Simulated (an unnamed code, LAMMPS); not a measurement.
**Liquid W at 5000 K (67 atoms): cost and accuracy of settings**

Aim: see how far forces and energy of liquid W at 5000 K (67 atoms) move when the settings change, and what each change costs. A setting counts as converged where the r.m.s. difference of forces stays under 1 % of the r.m.s. force.

Calculated with the unnamed code; Kohn-Sham DFT, PBE, PAW (set soft_2), plane waves.

### Step 1. The structure

The cell holds 67 atoms: 67 W. Its edges and angles: a = 10.683 Å, b = 10.683 Å, c = 10.683 Å, α = 90.0°, β = 90.0°, γ = 90.0°. 67 atoms (67 W) placed at random at 16.9 g/cm³, melted at 5000 K for 10 ps at fixed volume with the EAM W potential (Zhou et al., Acta Mater. 49, 4005 (2001)). Snapshot at the end of a hold of 10 ps at 5000 K and zero pressure.

Limits known from the start: The network of bonds at the start is that of the classical potential that made the cell, and needn't be the one that DFT or experiment would give. No spin–orbit coupling is included, so levels derived from the heavy atoms are approximate.

### Step 2. How the cell was made

A classical potential supplies the starting structure, since it reaches far longer times than DFT.

This step: classical MD, EAM W potential (Zhou et al., Acta Mater. 49, 4005 (2001)) (LAMMPS 22 Jul 2025 - Update 4).

Contents of in.lmp:

```
# melt-quench of W67
units metal
atom_style atomic
boundary p p p
region box block 0 10.6639 0 10.6639 0 10.6639
create_box 1 box
mass 1 183.8400   # W
create_atoms 1 random 67 626455 NULL overlap 1.89 maxtry 2000
pair_style eam/alloy
pair_coeff * * W_zhou.eam.alloy W
neigh_modify delay 0 every 1 check yes
thermo_style custom step time temp pe press density
thermo_modify norm yes
timestep 0.002
thermo 100
min_style cg
minimize 1e-4 1e-4 200 2000
reset_timestep 0
velocity all create 5000 626456 mom yes dist gaussian
fix lim all nve/limit 0.05
fix lan all langevin 5000 5000 0.2 626457 zero yes
thermo 500
run 1000 post no
unfix lim
unfix lan
thermo 833
fix md all nvt temp 5000 5000 0.2
run 5000 post no
unfix md
compute msd all msd com yes
thermo 1250
fix md all npt temp 5000 5000 0.2 iso 0 0 2
run 5000 post no
print "== T5000: mean square displacement over the hold $(c_msd[4]:%.2f) A^2"
unfix md
uncompute msd
write_dump all custom T5000.dump id type xs ys zs modify sort id
```

Run with:

```sh
lmp -in in.lmp -log none -nocite
```

Numbers of over 12 decimals in the logs are rounded to 6 here.

The program printed:

```text
LAMMPS (22 Jul 2025 - Update 4)
Created orthogonal box = (0 0 0) to (10.6639 10.6639 10.6639)
Created 67 atoms
   Step          Time           Temp          PotEng         Press         Density
         0   0              0             -2.9675752      977279.23      16.866139
        43   0.086          0             -8.0025128     -33972.116      16.866139
Minimization stats:
  Stopping criterion = energy tolerance
  Energy initial, next-to-last, final =
     -2.96757520291438  -8.00199720628513   -8.0025128390019
  Force two-norm initial, final = 206.28254 0.92990903
[... 13 lines left out ...]
      5831   11.662         5084.7503     -7.5074015      10393.459      16.866139
[... 1 line left out ...]
   Step          Time           Temp          PotEng         Press         Density
[... 2 lines left out ...]
      7500   15             4470.9249     -7.2687309      3816.3815      16.129153
      8750   17.5           4778.9019     -7.3903471      14497.693      16.524678
     10000   20             4655.3161     -7.4936445      2551.8461      16.658025
     11000   22             5714.4615     -7.4878739      6059.0721      16.777841
== T5000: mean square displacement over the hold 22.28 A^2
```

### Step 3. Plane-wave single point

The first run fixes the reference, at a cutoff of 420 eV.

Contents of input.yaml:

```yaml
crystal:
  lattice:
    - [10.68257, 0.0, 0.0]
    - [0.0, 10.68257, 0.0]
    - [0.0, 0.0, 10.68257]
  atoms:
    - { symbol: W, position: [0.44504, 0.60902, 0.15809] }
    - { symbol: W, position: [0.33198, 0.57582, 0.42475] }
    - { symbol: W, position: [0.90294, 0.84396, 0.17956] }
    - { symbol: W, position: [0.52122, 0.8205, 0.96611] }
    - { symbol: W, position: [0.57516, 0.18577, 0.85023] }
    - { symbol: W, position: [0.48796, 0.40608, 0.62802] }
    - { symbol: W, position: [0.88088, 0.53953, 0.87339] }
    - { symbol: W, position: [0.12107, 0.7448, 0.568] }
    - { symbol: W, position: [0.14978, 0.67327, 0.23671] }
    - { symbol: W, position: [0.07017, 0.29695, 0.84302] }
    - { symbol: W, position: [0.77603, 0.16405, 0.14621] }
    - { symbol: W, position: [0.81623, 0.80151, 0.44243] }
    - { symbol: W, position: [0.70116, 0.79569, 0.76761] }
    - { symbol: W, position: [0.94082, 0.01618, 0.03908] }
    - { symbol: W, position: [0.24961, 0.86641, 0.73701] }
    - { symbol: W, position: [0.73881, 0.58493, 0.50178] }
    - { symbol: W, position: [0.65141, 0.85614, 0.22499] }
    - { symbol: W, position: [0.09563, 0.48002, 0.61156] }
    - { symbol: W, position: [0.48088, 0.18014, 0.5936] }
    - { symbol: W, position: [0.74247, 0.01725, 0.89873] }
    - { symbol: W, position: [0.54516, 0.06528, 0.07749] }
    - { symbol: W, position: [0.13058, 0.8678, 0.00689] }
    - { symbol: W, position: [0.07627, 0.87486, 0.33926] }
    - { symbol: W, position: [0.37005, 0.05659, 0.88229] }
    - { symbol: W, position: [0.83679, 0.29828, 0.91664] }
    - { symbol: W, position: [0.50837, 0.99854, 0.44892] }
    - { symbol: W, position: [0.315, 0.71056, 0.9704] }
    - { symbol: W, position: [0.6929, 0.6693, 0.02149] }
    - { symbol: W, position: [0.93548, 0.66859, 0.67189] }
    - { symbol: W, position: [0.94246, 0.35463, 0.17101] }
    - { symbol: W, position: [0.55649, 0.69754, 0.36362] }
    - { symbol: W, position: [0.27024, 0.3729, 0.22355] }
    - { symbol: W, position: [0.82812, 0.32626, 0.37662] }
    - { symbol: W, position: [0.3089, 0.59565, 0.66513] }
    - { symbol: W, position: [0.2607, 0.08411, 0.63102] }
    - { symbol: W, position: [0.13464, 0.64444, 0.80878] }
    - { symbol: W, position: [0.47229, 0.35142, 0.05544] }
    - { symbol: W, position: [0.12715, 0.05989, 0.85148] }
    - { symbol: W, position: [0.22712, 0.08107, 0.3333] }
    - { symbol: W, position: [0.01182, 0.13666, 0.22069] }
    - { symbol: W, position: [0.71152, 0.4217, 0.05358] }
    - { symbol: W, position: [0.95316, 0.90571, 0.73594] }
    - { symbol: W, position: [0.84663, 0.03434, 0.36363] }
    - { symbol: W, position: [0.47793, 0.53898, 0.88434] }
    - { symbol: W, position: [0.78771, 0.59135, 0.23595] }
    - { symbol: W, position: [0.55737, 0.46105, 0.3187] }
    - { symbol: W, position: [0.95805, 0.62246, 0.37173] }
    - { symbol: W, position: [0.8846, 0.79876, 0.93546] }
    - { symbol: W, position: [0.63769, 0.21224, 0.38174] }
    - { symbol: W, position: [0.3487, 0.30176, 0.79806] }
    - { symbol: W, position: [0.3661, 0.90256, 0.18117] }
    - { symbol: W, position: [0.70153, 0.3042, 0.62616] }
    - { symbol: W, position: [0.99609, 0.59266, 0.08134] }
    - { symbol: W, position: [0.68323, 0.53333, 0.75888] }
    - { symbol: W, position: [0.06595, 0.4194, 0.3725] }
    - { symbol: W, position: [0.5195, 0.73641, 0.61348] }
    - { symbol: W, position: [0.89955, 0.15262, 0.75852] }
    - { symbol: W, position: [0.21254, 0.20365, 0.07163] }
    - { symbol: W, position: [0.2604, 0.45983, 0.96425] }
    - { symbol: W, position: [0.00053, 0.23384, 0.50032] }
    - { symbol: W, position: [0.0797, 0.99256, 0.54154] }
    - { symbol: W, position: [0.4311, 0.16406, 0.25142] }
    - { symbol: W, position: [0.73607, 0.05633, 0.59951] }
    - { symbol: W, position: [0.52007, 0.93106, 0.74764] }
    - { symbol: W, position: [0.30406, 0.28296, 0.49352] }
    - { symbol: W, position: [0.30834, 0.85038, 0.4331] }
    - { symbol: W, position: [0.91372, 0.4004, 0.68517] }
kpoints:
  mp_grid: { grid: [2, 2, 2] }
hamiltonian:
  xc: pbe
scf:
  occupations: { method: cold, width: 0.15 }
output:
  forces: true
  stress: true
  populations: true
  dos:
    method: { smearing: { sigma: 0.15 } }
    de: 0.1
    projected: { site_lists: { W: [W] } }
  eigenvalues: true
  write_density: true
  write_potential: true
  volumetric_format: npy
```

Run with:

```sh
dft run input.yaml --threads 4 --pin off --max-ram 8192MiB --backend cpu --events-out ev --progress --plain --runs-dir out
```

The program printed:

```text
Engine: dft, aarch64-unknown-linux-gnu
Pseudopotentials: kind: paw
Pseudopotential: W, paw, valence charge 14, recommended cutoff 420 eV (normal), W.paw
Functional definition: PBE
  parameter kappa = 0.804
  parameter beta = 0.066725
  exchange = pbe_x(kappa = kappa, mu = beta*pi^2/3)
  correlation = pbe_c(beta = beta)
Crystal: 67 atoms, lattice volume = 1219.066 Å³
Basis set: ecut = 420 eV, 23847 PW (Γ), exchange–correlation on 144×144×144 points (8 copies of the dense FFT grid, shifted against one another)
Bands: 563, of which v1, the nominal top of the filled ones, is band 469 counted from 1 (468 counted from 0)
Symmetry: 1 space group operations
Space group: P1 (ITA 1), of the structure as read, at distance tolerance 1.1e-4 Å
k-points: 8
Non-local potential: W, projectors of the file, l = 0: 3, l = 1: 2, l = 2: 2, l = 3: 1
PAW form: soft (Blöchl's): semilocal exchange-correlation on the pseudo side does not see the compensation charge
PAW one-centre angular grid: W, 590 points (default); XC on 64 Gauss nodes
Initial density: superposition of atomic densities (neutral atoms: chi_scale 0, normalization atom), corrected by the library's trained network
Initial wavefunctions: pseudopotential atomic-orbital guess
Functional: x = pbe(κ = 0.804, μ = 0.219515), c = pbe(β = 0.066725)
SCF iter   1: F=—  HF=-695711.184261 eV  |F-HF|=—  |Δ(HF+E_count)|=         —  Δρ=9.08e-3  dr2=4.02e0  ethr=1.77e-3  ⟨swp⟩=4.0  Hψ=16552  notcnv=0
preconditioner: auto → Kerker (q_TF=auto, 2.612 Å⁻¹)  [metal: Δε(μ)=0.015 eV  Ē_g=4.312 eV  σ=0.150 eV  W_gap=0.07  n_scr=364 (ndim 8)  ℏωp=21.3 eV  f_vac=0.000  D(μ)=63.59/eV (n_scr^D=618)]
SCF iter   2: F=—  HF=-695711.000413 eV  |F-HF|=—  |Δ(HF+E_count)|=   1.84e-1  S|Δr|=    0.00e0  Δρ=4.96e-3  dr2=1.24e0  ethr=4.29e-4  ⟨swp⟩=1.0  Hψ=5184  notcnv=0
SCF iter   3: F=—  HF=-695710.925207 eV  |F-HF|=—  |Δ(HF+E_count)|=   7.52e-2  S|Δr|=    0.00e0  Δρ=6.61e-4  dr2=1.32e-2  ethr=1.32e-4  ⟨swp⟩=2.0  Hψ=4323  notcnv=0
SCF iter   4: F=—  HF=-695710.923534 eV  |F-HF|=—  |Δ(HF+E_count)|=   1.67e-3  S|Δr|=    0.00e0  Δρ=1.55e-4  dr2=6.64e-4  ethr=1.41e-6  ⟨swp⟩=2.0  Hψ=5607  notcnv=0
SCF iter   5: F=—  HF=-695710.923454 eV  |F-HF|=—  |Δ(HF+E_count)|=   7.92e-5  S|Δr|=    0.00e0  Δρ=4.40e-5  dr2=4.36e-5  ethr=7.08e-8  ⟨swp⟩=2.0  Hψ=5629  notcnv=0
SCF iter   6: F=—  HF=-695710.925494 eV  |F-HF|=—  |Δ(HF+E_count)|=   2.04e-3  S|Δr|=    0.00e0  Δρ=1.14e-5  dr2=2.85e-6  ethr=4.65e-9  ⟨swp⟩=2.0  Hψ=6134  notcnv=0
SCF iter   7: F=—  HF=-695710.925494 eV  |F-HF|=—  |Δ(HF+E_count)|=   2.48e-7  S|Δr|=    0.00e0  Δρ=2.79e-6  dr2=2.01e-7  ethr=3.03e-10  ⟨swp⟩=2.0  Hψ=5613  notcnv=0
SCF iter   8: F=-695710.925494 eV  HF=-695710.925494 eV  |F-HF|=8.73e-9  |Δ(HF+E_count)|=   2.34e-8  S|Δr|=    0.00e0  Δρ=7.68e-7  dr2=1.55e-8  ethr=1.07e-11  ⟨swp⟩=14.5  Hψ=30169  notcnv=0
SCF 1 converged in 8 iterations: F = -695710.925494 eV  dr2 = 1.55e-8
  greatest PAW one-centre occupation: 1.000 electrons in one spin orbital (limit 2), on the W atom at site 50 (counted from 0), in its partial waves of l = 0
SCF converged after 8 iterations
Stability not checked: this state was not tested for a lower state beside it, because cold or Methfessel-Paxton smearing, or corrected tetrahedra, fill the levels in a way that the test cannot read (fill_not_monotonic; see scf.lower_state_search)
Free energy (F): -695710.925494 eV
Harris-Foulkes:  -695710.925494 eV  (|F-HF|=8.73e-9)
Internal energy: -695710.950912 eV  (E = F + TS)
E sigma→0 (E₀):  -695710.933967 eV
Entropy (-TS):   0.025418 eV (0.379 meV/atom)
Fermi energy:    19.015304 eV
Step filling:    the computed levels leave a gap of 0.0021 eV = 0.0 smearing widths at the electron count; against every level under it full and every level over it empty, smearing changes F+E_penalty+E_count by +12.826 meV and its σ→0 estimate by +4.353 meV
--- Per-component energies (eV) ---
  E_band       = -8430.682669
  E_kinetic    = 30047.843174
  E_local      = -52590.799179  (includes V_loc(G=0)·N_el)
  E_nonlocal   = 131.355178
  E_hartree    = 19131.860573
  E_xc         = -17805.036674
  E_vxc        = -15895.158726  (∫ρ·V_xc dr)
  E_paw        = -573703.266745  (= ΣΔE_a)
  E_vpaw       = -8387.640185  (= ΣTr[D̂ρ^β])
  E_aug_tail   = -0.003963  (compensation charges beyond the density's cutoff)
  E_ewald      = -100922.903276
  E_smearing   = 0.025418  (= −TS)
  E_closure    = -0.000000  (closes the sum)
  Σ components = -695710.925494   (vs F -695710.925494, Δ=0.00e0)
--- Forces (eV/Å), atoms counted from 1 ---
  atom   1  W      0.08465585    -0.81762735    -0.81237193
  atom   2  W     -0.62032598    -0.62010147    -1.21111769
  atom   3  W     -1.56419539    -2.97284973     1.30455707
  atom   4  W     -0.05888745     0.85725877     1.16835963
  atom   5  W      0.80917748     1.89069394    -0.23232323
  atom   6  W     -0.58404150     4.51678768    -0.26772933
  atom   7  W      0.79467566     1.23165531     2.56258888
  atom   8  W      0.57237744     0.69466164    -2.82921423
  atom   9  W      3.64833222     0.00423344    -0.62981557
  atom  10  W      2.65673292     2.24108107     1.35842979
  atom  11  W     -2.61278027     0.03005686     0.29543757
  atom  12  W     -1.54246502     1.67183742     1.41315700
  atom  13  W      2.22771824    -2.60585302    -0.85624117
  atom  14  W      1.23024099     2.13929702    -4.04632120
[...]
atom  66  W      0.62365832    -1.29901196     0.76326858
  atom  67  W     -3.43229708    -1.24494806    -2.05123643
  max |Σ_I F_I| component: 2.13e-5 eV/Å
--- Stress (GPa, compression-positive) ---
        2.500646       1.939098       0.197191
        1.939098      -1.625678       0.531329
        0.197191       0.531329      -5.147739
  P = ⅓ Tr σ = -1.4243 GPa (-14.243 kbar)
--- Band table (eV; the first three rows and the last of 8) ---
  k-point 0: bands = ["-55.0890", "-55.0096", "-54.9825", "-54.9808", [... 547 levels ...], "21.6016", "21.6314", "21.6943", "21.7183", "21.7366", "21.7553", "21.8008", "21.8183", "21.8573", "21.8733", "21.8902", "21.9207"]
[...]
--- Löwdin populations: 67 sites ---
  site symbol       q [e]
     0      W     13.8452
     1      W     13.8596
     2      W     13.8921
[...]
66      W     13.9544
  spilling = 0.008024 (of n_electrons = 938.000000)
```

Wall time 5.3 min (4 threads of Arm Neoverse V2, shared host); peak memory 6.4 GiB; 20 min of CPU time.

The program notes that it cut back its work space to fit the memory limit.

Read from the output:

```
free energy                             : -695710.9255 eV
free energy per atom                    : -10383.7452 eV/atom
SCF cycles                              : 8
pressure                                : -1.424 GPa
r.m.s. force component                  : 1.598 eV/Å
longest force                           : 5.826 eV/Å
Fermi energy                            : 19.02 eV
levels partly filled by over 2 per cent : 76
spilling of the projection              : 0.008024
```

The r.m.s. force component of 1.6 eV/Å and the pressure of -1.4 GPa set the scale for the differences below.

### Step 4. Cutoff 250 eV

A lower cutoff means fewer plane waves; the question is what that does to the forces. It goes from 420 to 250 eV.

input.yaml, the sections that differ from step 3:

```yaml
output:
  forces: true
  stress: true
  populations: true
  dos:
    method: { smearing: { sigma: 0.08 } }
    de: 0.1
    projected: { site_lists: { W: [W] } }
  eigenvalues: true
basis:
  ecutwfc: "250 eV"
# crystal, kpoints, hamiltonian, scf: as in step 3
```

The program printed:

```text
Warning: basis.ecutwfc = 250 eV is below the records' recommended 420 eV, and the density's cutoff is lower with it unless basis.ecutrho_ratio is high enough to keep the records' density cutoff: compare with a run at a higher cutoff
[...]
Crystal: 67 atoms, lattice volume = 1219.066 Å³
Basis set: ecut = 250 eV, 11019 PW (Γ), exchange–correlation on 120×120×120 points (8 copies of the dense FFT grid, shifted against one another)
Bands: 563, of which v1, the nominal top of the filled ones, is band 469 counted from 1 (468 counted from 0)
Symmetry: 1 space group operations
[...]
k-points: 8
[...]
SCF iter   1: F=—  HF=-695678.182452 eV  |F-HF|=—  |Δ(HF+E_count)|=         —  Δρ=2.01e-2  dr2=5.31e0  ethr=1.77e-3  ⟨swp⟩=4.0  Hψ=16430  notcnv=0
[...]
SCF iter   8: F=-695677.397618 eV  HF=-695677.397618 eV  |F-HF|=7.57e-9  |Δ(HF+E_count)|=   2.72e-8  S|Δr|=    0.00e0  Δρ=7.21e-7  dr2=1.40e-8  ethr=1.07e-11  ⟨swp⟩=9.0  Hψ=13642  notcnv=0
SCF 1 converged in 8 iterations: F = -695677.397618 eV  dr2 = 1.40e-8
[...]
SCF converged after 8 iterations
[...]
Free energy (F): -695677.397618 eV
[...]
Internal energy: -695677.423446 eV  (E = F + TS)
E sigma→0 (E₀):  -695677.406228 eV
Entropy (-TS):   0.025828 eV (0.385 meV/atom)
Fermi energy:    19.039519 eV
[...]
--- Forces (eV/Å), atoms counted from 1 ---
  atom   1  W      0.06855984    -0.86086533    -0.88785978
  atom   2  W     -0.62929469    -0.62958824    -1.32018857
  atom   3  W     -1.51904878    -3.00827262     1.31133430
  atom   4  W     -0.05187643     0.86229915     1.21811520
  atom   5  W      0.85119009     1.98110134    -0.26404532
  atom   6  W     -0.58771083     4.54522541    -0.28073816
  atom   7  W      0.77416661     1.22951177     2.57180462
  atom   8  W      0.47561147     0.63113893    -2.84678052
  atom   9  W      3.68136247    -0.03222608    -0.63436099
  atom  10  W      2.79104485     2.30864228     1.39653857
  atom  11  W     -2.73336985     0.07878276     0.27350971
  atom  12  W     -1.59128987     1.67378467     1.38167235
  atom  13  W      2.21804006    -2.60997528    -0.88025679
  atom  14  W      1.25830107     2.14926629    -3.96239147
[...]
atom  66  W      0.66695974    -1.34750228     0.75973587
  atom  67  W     -3.35034690    -1.16871866    -2.11982903
  max |Σ_I F_I| component: 8.59e-6 eV/Å
--- Stress (GPa, compression-positive) ---
        3.049334       2.001302       0.190251
        2.001302      -1.094070       0.458695
        0.190251       0.458695      -4.745143
  P = ⅓ Tr σ = -0.9300 GPa (-9.300 kbar)
--- Band table (eV; the first three rows and the last of 8) ---
[...]
--- Löwdin populations: 67 sites ---
  site symbol       q [e]
     0      W     13.8497
     1      W     13.8646
     2      W     13.8961
[...]
66      W     13.9581
  spilling = 0.007722 (of n_electrons = 938.000000)
```

Wall time 2.3 min (4 threads); peak memory 5.8 GiB.

The program notes that the cutoff lies under the one recommended for these potentials.

Forces differ from the reference by 52 meV/Å r.m.s., 3.3 % of their size, over a tolerance of 1 %; the energy by +500 meV/atom and the pressure by +0.49 GPa. The setting is coarser than the default on purpose.

[end of part 1 of 2]

[Logs are printed without paths, hosts, clocks, repeated set-up lines and the standing remarks that a program may print on its own settings, such as how far it seeks lower states.]

[Hosts, paths, dates, database ids (printed as entryN), source tags and the programs' standing remarks are cut or masked in the printed files.]
